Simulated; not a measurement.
# SrTiO3/BaTiO3: band offsets and transmission through a thin layer, part 5 of 5

Aim: the band alignment of SrTiO3/BaTiO3 and what a thin layer of the second crystal passes. The lead is SrTiO3 perovskite(001) and the layer set into it BaTiO3 perovskite(001), on a common net of side 4.03 Å (+2.3 % and +0.0 % against typed lattice constants near PBE's). Layer spacings come from each crystal relaxed along the normal on that net, and the joins take the mean spacing. The first steps treat the bulk crystals alone.

PBE DFT, plane waves, PAW files (the session's first sound run).

So far. Step 12 (Band offsets): The valence offset is -0.09 eV. Inside the windows the averaged potential varies by 0.0026 eV at most, within the program's limit of 0.03 eV. By hand: the valence edge lies +5.542 eV from the mean potential in the first crystal and +4.540 eV in the second, and the means differ by +0.910 eV across the join, so the offset is (+4.540) − (+5.542) + (+0.910) = -0.091 eV. Step 14 (Relaxing the interfaces): The largest force component on a free atom ends at 0.0027 eV/Å.

## (15) T(E) with relaxed joins, stack SrTiO3 10 / BaTiO3 10, barrier thickness 20.03 Å

This step: PBE DFT, plane waves, PAW files; ballistic transmission by layer matching, the first crystal as both leads.

T(E) again on the relaxed positions.

Contents of input.yaml:

```yaml
crystal:
  lattice:
    - [4.03, 0.0, 0.0]
    - [0.0, 4.03, 0.0]
    - [0.0, 0.0, 39.470555682]
  atoms:
    - { symbol: O, position: [0.5, 0.5, -4.36812e-05] }
    - { symbol: Sr, position: [0.0, 0.0, -8.6632e-06] }
    - { symbol: O, position: [0.5, 0.0, 0.049206741] }
    - { symbol: O, position: [0.0, 0.5, 0.049206741] }
    - { symbol: Ti, position: [0.5, 0.5, 0.0491875485] }
    - { symbol: O, position: [0.5, 0.5, 0.0983559373] }
    - { symbol: Sr, position: [0.0, 0.0, 0.0983559373] }
    - { symbol: O, position: [0.5, 0.0, 0.1475339059] }
    - { symbol: O, position: [0.0, 0.5, 0.1475339059] }
    - { symbol: Ti, position: [0.5, 0.5, 0.1475339059] }
    - { symbol: O, position: [0.5, 0.5, 0.1967118746] }
    - { symbol: Sr, position: [0.0, 0.0, 0.1967118746] }
    - { symbol: O, position: [0.5, 0.0, 0.2458898432] }
    - { symbol: O, position: [0.0, 0.5, 0.2458898432] }
    - { symbol: Ti, position: [0.5, 0.5, 0.2458898432] }
    - { symbol: O, position: [0.5, 0.5, 0.2950678119] }
    - { symbol: Sr, position: [0.0, 0.0, 0.2950678119] }
    - { symbol: O, position: [0.5, 0.0, 0.3442457805] }
    - { symbol: O, position: [0.0, 0.5, 0.3442457805] }
    - { symbol: Ti, position: [0.5, 0.5, 0.3442457805] }
    - { symbol: O, position: [0.5, 0.5, 0.3934799602] }
    - { symbol: Sr, position: [0.0, 0.0, 0.393440867] }
    - { symbol: O, position: [0.5, 0.0, 0.4417852749] }
    - { symbol: O, position: [0.0, 0.5, 0.4417852749] }
    - { symbol: Ti, position: [0.5, 0.5, 0.4424621687] }
    - { symbol: O, position: [0.5, 0.5, 0.493472564] }
    - { symbol: Ba, position: [0.0, 0.0, 0.4933209196] }
    - { symbol: O, position: [0.5, 0.0, 0.5441666477] }
    - { symbol: O, position: [0.0, 0.5, 0.5441666477] }
    - { symbol: Ti, position: [0.5, 0.5, 0.544187796] }
    - { symbol: O, position: [0.5, 0.5, 0.5950612872] }
    - { symbol: Ba, position: [0.0, 0.0, 0.5950536076] }
    - { symbol: O, position: [0.5, 0.0, 0.6458765606] }
    - { symbol: O, position: [0.0, 0.5, 0.6458765606] }
    - { symbol: Ti, position: [0.5, 0.5, 0.6458729188] }
    - { symbol: O, position: [0.5, 0.5, 0.6967145811] }
    - { symbol: Ba, position: [0.0, 0.0, 0.6967116783] }
    - { symbol: O, position: [0.5, 0.0, 0.7475488336] }
    - { symbol: O, position: [0.0, 0.5, 0.7475488336] }
    - { symbol: Ti, position: [0.5, 0.5, 0.7475438066] }
    - { symbol: O, position: [0.5, 0.5, 0.798369398] }
    - { symbol: Ba, position: [0.0, 0.0, 0.7983712805] }
    - { symbol: O, position: [0.5, 0.0, 0.8492615556] }
    - { symbol: O, position: [0.0, 0.5, 0.8492615556] }
    - { symbol: Ti, position: [0.5, 0.5, 0.8492321419] }
    - { symbol: O, position: [0.5, 0.5, 0.8999614354] }
    - { symbol: Ba, position: [0.0, 0.0, 0.900107297] }
    - { symbol: O, position: [0.5, 0.0, 0.951647286] }
    - { symbol: O, position: [0.0, 0.5, 0.951647286] }
    - { symbol: Ti, position: [0.5, 0.5, 0.9509623424] }
kpoints:
  mp_grid: { grid: [6, 6, 1] }
scf:
  occupations: { method: fixed }
  max_iter: 120
hamiltonian:
  xc: pbe
output:
  eigenvalues: true
  transmission:
    leads: [[10, 15]]
    kpoints: [[0.0, 0.0], [0.5, 0.5]]
    e_range: [-1.5, 3.7]
    de: 0.07
  write_potential: true
  write_density: true
  volumetric_format: npy
checkpoint:
  write: relaxed.run
  compress: false
  write_wavefunctions: false
```

On the command line:

```sh
> dft run input.yaml --threads 8 --pin off --max-ram 20480MiB --backend cpu --events-out ev --progress --plain --runs-dir out
```

Numbers of over 12 decimals in the logs are rounded to 6 here.

What it wrote:

```text
Warning: at least one further symmetry operation maps every atom of the structure, as the run holds it, onto an atom to within 2.34e-5 (fractional), and is not used: no operation is sought that the atoms, as the run holds them, miss by more than 2.00e-5, twice crystal.symmetry.tolerance (1.0e-5). The run uses 8 unitary operations. The run imposes no operation that its atoms and lattice do not hold. Figures that only  [...]
[...]
Crystal: 50 atoms, lattice volume = 641.037 Å³
Basis set: ecut = 420 eV, 12587 PW (Γ)
Bands: 250, of which v1, the nominal top of the filled ones, is band 200 counted from 1 (199 counted from 0)
Symmetry: 8 space group operations
[...]
k-points: 10 of 36
[...]
SCF iter   1: F=—  HF=-89569.937194 eV  |F-HF|=—  |Δ(HF+E_count)|=         —  Δρ=1.72e-3  dr2=3.81e-2  ethr=1.77e-3  ⟨swp⟩=5.1  Hψ=9356  notcnv=0  defer=376
[...]
SCF iter   9: F=-89569.945882 eV  HF=-89569.945882 eV  |F-HF|=1.47e-9  |Δ(HF+E_count)|=   1.79e-8  Δρ=1.52e-6  dr2=1.56e-8  ethr=2.50e-11  ⟨swp⟩=13.0  Hψ=14638  notcnv=0
SCF 1 converged in 9 iterations: F = -89569.945882 eV  dr2 = 1.56e-8
[...]
transmission: 15 of 112 steps passed
transmission: 24 of 112 steps passed
[...]
transmission: 112 of 112 steps passed
SCF converged after 9 iterations
Free energy (F): -89569.945882 eV
[...]
Internal energy: -89569.945882 eV  (E = F + TS)
E sigma→0 (E₀):  -89569.945882 eV
Fermi energy:    9.680848 eV
[...]
--- Band table (eV; the first three rows and the last of 10) ---
  k-point 0: bands = [... 196 lower, 9.3452, 9.4302, 9.4484, 9.4484, 11.3900, 11.4077, 11.4300, 11.4328, ... 46 higher]
  k-point 1: bands = [... 196 lower, 9.1526, 9.1686, 9.2712, 9.2821, 11.4621, 11.6739, 11.6879, 11.8859, ... 46 higher]
  k-point 2: bands = [... 196 lower, 9.2480, 9.3506, 9.3546, 9.3804, 11.5233, 11.7307, 11.7457, 12.2020, ... 46 higher]
  k-point 9: bands = [... 196 lower, 9.6309, 9.6450, 9.6808, 9.6808, 13.0837, 13.0837, 13.1416, 13.1416, ... 46 higher]
--- Transmission ---
  basis      : 145 plane waves across, 56 finite elements along
  points     : 2, as listed
[...]
crystal 0  : O3Ti1Sr1, at the sites [10, 15], period 3.8819 Å, over 17.08 Å; its Hamiltonian steps by up to 14.1 meV
[...]
channels       : 0.000000e0 a spin
[...]
slowest decay  : 0.2455 /Å at (0.0000, 0.0000)
  junction   : crystal 0 to crystal 0, 8.04 to 43.63 Å
    transmission   : 0.000000e0 a spin
[...]
```

Run time: 59 s. Hardware: 8 threads of Intel Xeon at 2.70GHz, shared host; peak memory 5.6 GiB.

Numbers from this step:

| Property | Result |
| --- | --- |
| free energy | -89569.9459 eV |
| gap on the k-mesh | 1.709 eV |
| potential step in the lower lead | 14.1 meV |

One spin. The transmission, mean over the listed wavevectors by energy, zero at the highest filled level on the SCF mesh:

| energy (eV) | transmission, mean over the listed wavevectors |
| --- | --- |
| -1.5000 | 1.99 |
| -1.2200 | 1.98 |
| -1.0100 | 0.502 |
| -0.7300 | 1.48 |
| -0.5200 | 2.45 |
| -0.4500 | 2.48 |
| -0.2400 | 0.956 |
| -0.0300 | 0.0978 |
| 0.2500 | 0 |
| 0.5300 | 0 |
| 0.7400 | 0 |
| 1.0200 | 0 |
| 1.2300 | 0 |
| 1.5100 | 0 |
| 1.7200 | 0 |
| 2.0000 | 0.990 |
| 2.2800 | 1.000 |
| 2.4200 | 1.000 |
| 2.4900 | 0.999 |
| 2.7700 | 0.989 |
| 2.9800 | 0.981 |
| 3.2600 | 0.998 |
| 3.4700 | 0.848 |

At the listed wavevectors the lead's channels close after -0.03 eV and open again at +1.79 eV (grid energies). At +1.99 eV, 0.2 eV over the upper of these grid energies, the mean transmission is 0.99, and at -0.23 eV it is 0.96. In the worse lead the potential repeats within 14 meV, which the program lets pass.

## (16) Band offsets on the relaxed joins

This step: Band offsets by the line-up of averaged potentials, PBE DFT, plane waves, PAW files.

The spacings at the joins set the interface dipole, so the alignment is repeated on the relaxed stack.

Contents of align.yaml:

```yaml
offset:
  left:
    bulk: { run: SrTiO3.run }
    window: [5.511, 11.992]
    period: 3.8822
  right:
    bulk: { run: BaTiO3.run }
    window: [25.116, 31.792]
    period: 4.0119
  interface: { run: relaxed.run, axis: 3 }
```

On the command line:

```sh
> dft align-bands align.yaml -- --threads 8 --pin off
```

What it wrote:

```text
valence offset -0.094 eV, conduction offset -0.051 eV (right less left)
[...]
line-up +0.9079 eV
```

It took 0.11 s on 8 threads.

This step gave:

```
valence-band offset                            : -0.09392 eV
conduction-band offset                         : -0.05065 eV
line-up of the mean potentials                 : 0.9079 eV
climb of the potential across the left window  : -8.99e-4 eV
climb of the potential across the right window : 0.003409 eV
```

The valence offset is -0.09 eV. Inside the windows the averaged potential varies by 0.0056 eV at most, within the program's limit of 0.03 eV. By hand: the valence edge lies +5.542 eV from the mean potential in the first crystal and +4.540 eV in the second, and the means differ by +0.908 eV across the join, so the offset is (+4.540) − (+5.542) + (+0.908) = -0.094 eV.

## (17) The same cell, other settings: scf.algorithm = "direct_min"

This step: PBE DFT, plane waves, PAW files; ballistic transmission by layer matching, the first crystal as both leads; changed: scf.algorithm = "direct_min".

System of this step: SrTiO3 (10) / BaTiO3 (2). The cell holds 30 atoms: 18 O, 5 Sr, 6 Ti and 1 Ba. Its edges and angles: a = 4.030 Å, b = 4.030 Å, c = 23.423 Å, α = 90.0°, β = 90.0°, γ = 90.0°. Regions: 0: SrTiO3, 25 atoms (15 O, 5 Sr and 5 Ti); 1: BaTiO3, 5 atoms (3 O, 1 Ba and 1 Ti). The structure's axis is c.

This run repeats an earlier one, its twin (the barrier run, SrTiO3 10 / BaTiO3 2), with one setting changed (scf.algorithm; files written aside). It is meant to test whether the numerical route changes the result or only the time. Where the input is shown as a difference, that is against the step before, not the twin.

Contents of input.yaml:

```yaml
crystal:
  lattice:
    - [4.03, 0.0, 0.0]
    - [0.0, 4.03, 0.0]
    - [0.0, 0.0, 23.4227651352]
  atoms:
    - { symbol: O, position: [0.5, 0.5, 0.0] }
    - { symbol: Sr, position: [0.0, 0.0, 0.0] }
    - { symbol: O, position: [0.5, 0.0, 0.0828715883] }
    - { symbol: O, position: [0.0, 0.5, 0.0828715883] }
    - { symbol: Ti, position: [0.5, 0.5, 0.0828715883] }
    - { symbol: O, position: [0.5, 0.5, 0.1657431767] }
    - { symbol: Sr, position: [0.0, 0.0, 0.1657431767] }
    - { symbol: O, position: [0.5, 0.0, 0.248614765] }
    - { symbol: O, position: [0.0, 0.5, 0.248614765] }
    - { symbol: Ti, position: [0.5, 0.5, 0.248614765] }
    - { symbol: O, position: [0.5, 0.5, 0.3314863533] }
    - { symbol: Sr, position: [0.0, 0.0, 0.3314863533] }
    - { symbol: O, position: [0.5, 0.0, 0.4143579417] }
    - { symbol: O, position: [0.0, 0.5, 0.4143579417] }
    - { symbol: Ti, position: [0.5, 0.5, 0.4143579417] }
    - { symbol: O, position: [0.5, 0.5, 0.49722953] }
    - { symbol: Sr, position: [0.0, 0.0, 0.49722953] }
    - { symbol: O, position: [0.5, 0.0, 0.5801011183] }
    - { symbol: O, position: [0.0, 0.5, 0.5801011183] }
    - { symbol: Ti, position: [0.5, 0.5, 0.5801011183] }
    - { symbol: O, position: [0.5, 0.5, 0.6629727066] }
    - { symbol: Sr, position: [0.0, 0.0, 0.6629727066] }
    - { symbol: O, position: [0.5, 0.0, 0.745844295] }
    - { symbol: O, position: [0.0, 0.5, 0.745844295] }
    - { symbol: Ti, position: [0.5, 0.5, 0.745844295] }
    - { symbol: O, position: [0.5, 0.5, 0.8301011183] }
    - { symbol: Ba, position: [0.0, 0.0, 0.8301011183] }
    - { symbol: O, position: [0.5, 0.0, 0.9157431767] }
    - { symbol: O, position: [0.0, 0.5, 0.9157431767] }
    - { symbol: Ti, position: [0.5, 0.5, 0.9157431767] }
kpoints:
  mp_grid: { grid: [6, 6, 1] }
scf:
  occupations: { method: fixed }
  max_iter: 120
  algorithm: direct_min
hamiltonian:
  xc: pbe
output:
  eigenvalues: true
  transmission:
    leads: [[10, 15]]
    kpoints: [[0.0, 0.0], [0.5, 0.5]]
    e_range: [-1.5, 3.7]
    de: 0.07
  write_potential: true
  write_density: true
  volumetric_format: npy
```

On the command line:

```sh
> dft run input.yaml --threads 8 --pin off --max-ram 20480MiB --backend cpu --events-out ev --progress --plain --runs-dir out
```

What it wrote:

```text
[...]
davidson cushion auto → on  (no smearing: the cushion is to keep the highest requested band from converging to the state above it; pin scf.eigensolver.cushion to override)
Crystal: 30 atoms, lattice volume = 380.407 Å³
Basis set: ecut = 420 eV, 7471 PW (Γ)
Bands: 150, of which v1, the nominal top of the filled ones, is band 120 counted from 1 (119 counted from 0)
Symmetry: 8 space group operations
[...]
k-points: 10 of 36
[...]
SCF iter   1: F=—  HF=-48931.637703 eV  |F-HF|=—  |Δ(HF+E_count)|=         —  Δρ=1.79e-3  dr2=1.96e-2  ethr=1.77e-3  ⟨swp⟩=11.9  Hψ=6971  notcnv=0
[...]
SCF iter   7: F=-48931.645432 eV  HF=-48931.645432 eV  |F-HF|=7.66e-9  |Δ(HF+E_count)|=   6.18e-8  Δρ=1.57e-6  dr2=8.55e-9  ethr=9.12e-11  ⟨swp⟩=4.4  Hψ=4004  notcnv=0
SCF 1 converged in 7 iterations: F = -48931.645432 eV  dr2 = 8.55e-9
[...]
transmission: 17 of 70 steps passed
transmission: 28 of 70 steps passed
[...]
transmission: 70 of 70 steps passed
SCF converged after 7 iterations
Stability not checked: this state was not tested for a lower state beside it, because a direct minimisation reached the state, and no test of it is asked (direct_minimisation; see scf.lower_state_search)
Free energy (F): -48931.645432 eV
[...]
Internal energy: -48931.645432 eV  (E = F + TS)
E sigma→0 (E₀):  -48931.645432 eV
Fermi energy:    9.377214 eV
[...]
--- Band table (eV; the first three rows and the last of 10) ---
  k-point 0: bands = [... 116 lower, 8.8878, 9.0361, 9.0361, 9.0404, 11.0958, 11.1358, 11.1510, 11.1525, ... 26 higher]
  k-point 1: bands = [... 116 lower, 8.6421, 8.6759, 8.8880, 8.9028, 11.1828, 11.5786, 11.6030, 11.6103, ... 26 higher]
  k-point 2: bands = [... 116 lower, 8.7265, 8.9556, 8.9696, 9.0517, 11.2456, 11.7541, 11.7955, 12.3755, ... 26 higher]
  k-point 9: bands = [... 116 lower, 9.2999, 9.3205, 9.3772, 9.3772, 12.7849, 12.7849, 12.9238, 12.9238, ... 26 higher]
--- Transmission ---
  basis      : 145 plane waves across, 35 finite elements along
  points     : 2, as listed
[...]
channels       : 0.000000e0 a spin
[...]
slowest decay  : 0.2447 /Å at (0.0000, 0.0000)
  junction   : crystal 0 to crystal 0, 11.37 to 30.91 Å
    transmission   : 0.000000e0 a spin
[...]
```

It took 49 s on 8 threads; peak memory 3.3 GiB; 5.8 min of CPU time.

Numbers from this step:

| Quantity | Value |
| --- | --- |
| free energy | -48931.6454 eV |
| Fermi energy | 9.377 eV |
| gap on the k-mesh | 1.719 eV |
| potential step in the lower lead | 2.5 meV |

One spin. The transmission, mean over the listed wavevectors by energy, zero at the highest filled level on the SCF mesh:

energy (eV), transmission, mean over the listed wavevectors and a bar:
```
    -1.50       2.05 ###########################
    -1.36       2.16 ############################
    -1.22       2.29 ##############################
    -1.15       2.30 ##############################
    -1.08       1.41 ##################
    -0.94       1.23 ################
    -0.80       1.36 ##################
    -0.66       2.24 #############################
    -0.52       2.14 ############################
    -0.38       1.37 ##################
    -0.24       0.98 #############
    -0.10       1.23 ################
    -0.03       0.85 ###########
     0.04       0.00 
     0.18       0.00 
     0.32       0.00 
     0.46       0.00 
     0.60       0.00 
     0.74       0.00 
     0.88       0.00 
     1.02       0.00 
     1.16       0.00 
     1.30       0.00 
     1.44       0.00 
     1.58       0.00 
     1.72       0.00 
     1.86       1.09 ##############
     2.00       0.98 #############
     2.14       0.98 #############
     2.28       0.98 #############
     2.42       0.98 #############
     2.56       0.97 #############
     2.70       0.97 #############
     2.84       0.95 ############
     2.98       0.94 ############
     3.12       0.91 ############
     3.26       0.87 ###########
     3.40       0.80 ##########
     3.47       1.57 #####################
     3.54       1.55 ####################
     3.68       1.24 ################
```

The mean transmission between -1.50 and +3.68 eV is 0.866 against 0.866 in the twin: no change within 1 %, at 2.0 times the CPU time.

## (18) The same cell, other settings

This step: PBE DFT, plane waves, PAW files; ballistic transmission by layer matching, the first crystal as both leads; changed: output.transmission.e_range = [-5, 2], output.transmission.de = 0.05.

This run repeats an earlier one, its twin (the barrier run, SrTiO3 10 / BaTiO3 2), with two settings changed (output.transmission.e_range, output.transmission.de; files written aside). It is meant to test what the energy window and step decide. Where the input is shown as a difference, that is against the step before, not the twin.

Changes to input.yaml since step 17:

```diff
@@ -41,3 +41,2 @@
   max_iter: 120
-  algorithm: direct_min
 hamiltonian:
@@ -49,4 +48,4 @@
     kpoints: [[0.0, 0.0], [0.5, 0.5]]
-    e_range: [-1.5, 3.7]
-    de: 0.07
+    e_range: [-5, 2]
+    de: 0.05
   write_potential: true
```

What it wrote:

```text
[...]
Crystal: 30 atoms, lattice volume = 380.407 Å³
Basis set: ecut = 420 eV, 7471 PW (Γ)
Bands: 150, of which v1, the nominal top of the filled ones, is band 120 counted from 1 (119 counted from 0)
Symmetry: 8 space group operations
[...]
k-points: 10 of 36
[...]
SCF iter   1: F=—  HF=-48931.641454 eV  |F-HF|=—  |Δ(HF+E_count)|=         —  Δρ=1.85e-3  dr2=2.09e-2  ethr=1.77e-3  ⟨swp⟩=4.7  Hψ=5696  notcnv=0  defer=240
[...]
SCF iter   9: F=-48931.645432 eV  HF=-48931.645432 eV  |F-HF|=1.37e-9  |Δ(HF+E_count)|=   4.33e-9  Δρ=1.74e-6  dr2=1.47e-8  ethr=4.17e-11  ⟨swp⟩=3.0  Hψ=2838  notcnv=0
SCF 1 converged in 9 iterations: F = -48931.645432 eV  dr2 = 1.47e-8
[...]
transmission: 17 of 70 steps passed
transmission: 28 of 70 steps passed
[...]
transmission: 70 of 70 steps passed
SCF converged after 9 iterations
Free energy (F): -48931.645432 eV
[...]
Internal energy: -48931.645432 eV  (E = F + TS)
E sigma→0 (E₀):  -48931.645432 eV
Fermi energy:    9.377210 eV
[...]
--- Band table (eV; the first three rows and the last of 10) ---
  k-point 0: bands = [... 116 lower, 8.8878, 9.0361, 9.0361, 9.0404, 11.0958, 11.1358, 11.1510, 11.1525, ... 26 higher]
  k-point 1: bands = [... 116 lower, 8.6421, 8.6759, 8.8880, 8.9028, 11.1828, 11.5786, 11.6030, 11.6103, ... 26 higher]
  k-point 2: bands = [... 116 lower, 8.7265, 8.9556, 8.9696, 9.0517, 11.2456, 11.7541, 11.7955, 12.3755, ... 26 higher]
  k-point 9: bands = [... 116 lower, 9.2999, 9.3205, 9.3772, 9.3772, 12.7849, 12.7849, 12.9238, 12.9238, ... 26 higher]
--- Transmission ---
  basis      : 145 plane waves across, 35 finite elements along
  points     : 2, as listed
[...]
channels       : 0.000000e0 a spin
[...]
slowest decay  : 0.2452 /Å at (0.0000, 0.0000)
  junction   : crystal 0 to crystal 0, 11.37 to 30.91 Å
    transmission   : 0.000000e0 a spin
[...]
```

Elapsed: 32 s, on 8 threads; peak memory 2.2 GiB; 3.8 min of CPU time.

One spin. The transmission, mean over the listed wavevectors by energy, zero at the highest filled level on the SCF mesh:

energy (eV), transmission, mean over the listed wavevectors and a bar:
```
   -5.000       0.00 
   -4.800       0.00 
   -4.600       0.00 
   -4.400       0.59 ########
   -4.200       0.45 ######
   -4.000       1.13 ###############
   -3.800       1.36 ##################
   -3.600       1.29 #################
   -3.400       1.06 ##############
   -3.200       1.03 #############
   -3.000       1.06 ##############
   -2.800       1.96 #########################
   -2.750       1.98 ##########################
   -2.600       0.72 #########
   -2.400       0.55 #######
   -2.200       0.72 #########
   -2.000       1.41 ##################
   -1.800       2.14 ############################
   -1.750       2.31 ##############################
   -1.600       1.99 ##########################
   -1.400       2.13 ############################
   -1.200       2.30 ##############################
   -1.000       1.23 ################
   -0.800       1.36 ##################
   -0.700       2.25 #############################
   -0.600       2.21 #############################
   -0.400       1.69 ######################
   -0.200       0.98 #############
    0.000       0.62 ########
    0.200       0.00 
    0.400       0.00 
    0.600       0.00 
    0.800       0.00 
    1.000       0.00 
    1.200       0.00 
    1.400       0.00 
    1.600       0.00 
    1.800       0.89 ############
    2.000       0.98 #############
```

The mean transmission between -1.50 and +2.00 eV (each run's own grid, so a coarse step samples sharp features differently) is 0.802 against 0.790 in the twin: a change of +1 %, at 1.3 times the CPU time.

## (19) What came out

| Item | Value |
| --- | --- |
| valence-band offset (barrier less lead) | -0.0914 eV |
| conduction-band offset (barrier less lead) | -0.0481 eV |
| valence-band offset, relaxed joins | -0.0939 eV |
| conduction-band offset, relaxed joins | -0.0507 eV |

In words: On joins as laid the valence offset is -0.09 eV and the conduction offset -0.05 eV. One of the offsets is close to zero. Relaxing the joins leaves the cell's gap unchanged within 5 meV. The offsets join the lowest edges, whatever their valley, so carriers of one wavevector can meet a higher barrier. On relaxed joins the offsets are -0.09 and -0.05 eV, of the same type. A semilocal functional narrows gaps, and that error enters the offsets. The transmission is the mean over the listed wavevectors alone, without spin-orbit coupling.

[Logs are printed without paths, hosts, clocks, repeated set-up lines and the standing remarks that a program may print on its own settings, such as how far it seeks lower states.]

[Hosts, paths, dates, database ids (printed as entryN), source tags and the programs' standing remarks are cut or masked in the printed files.]
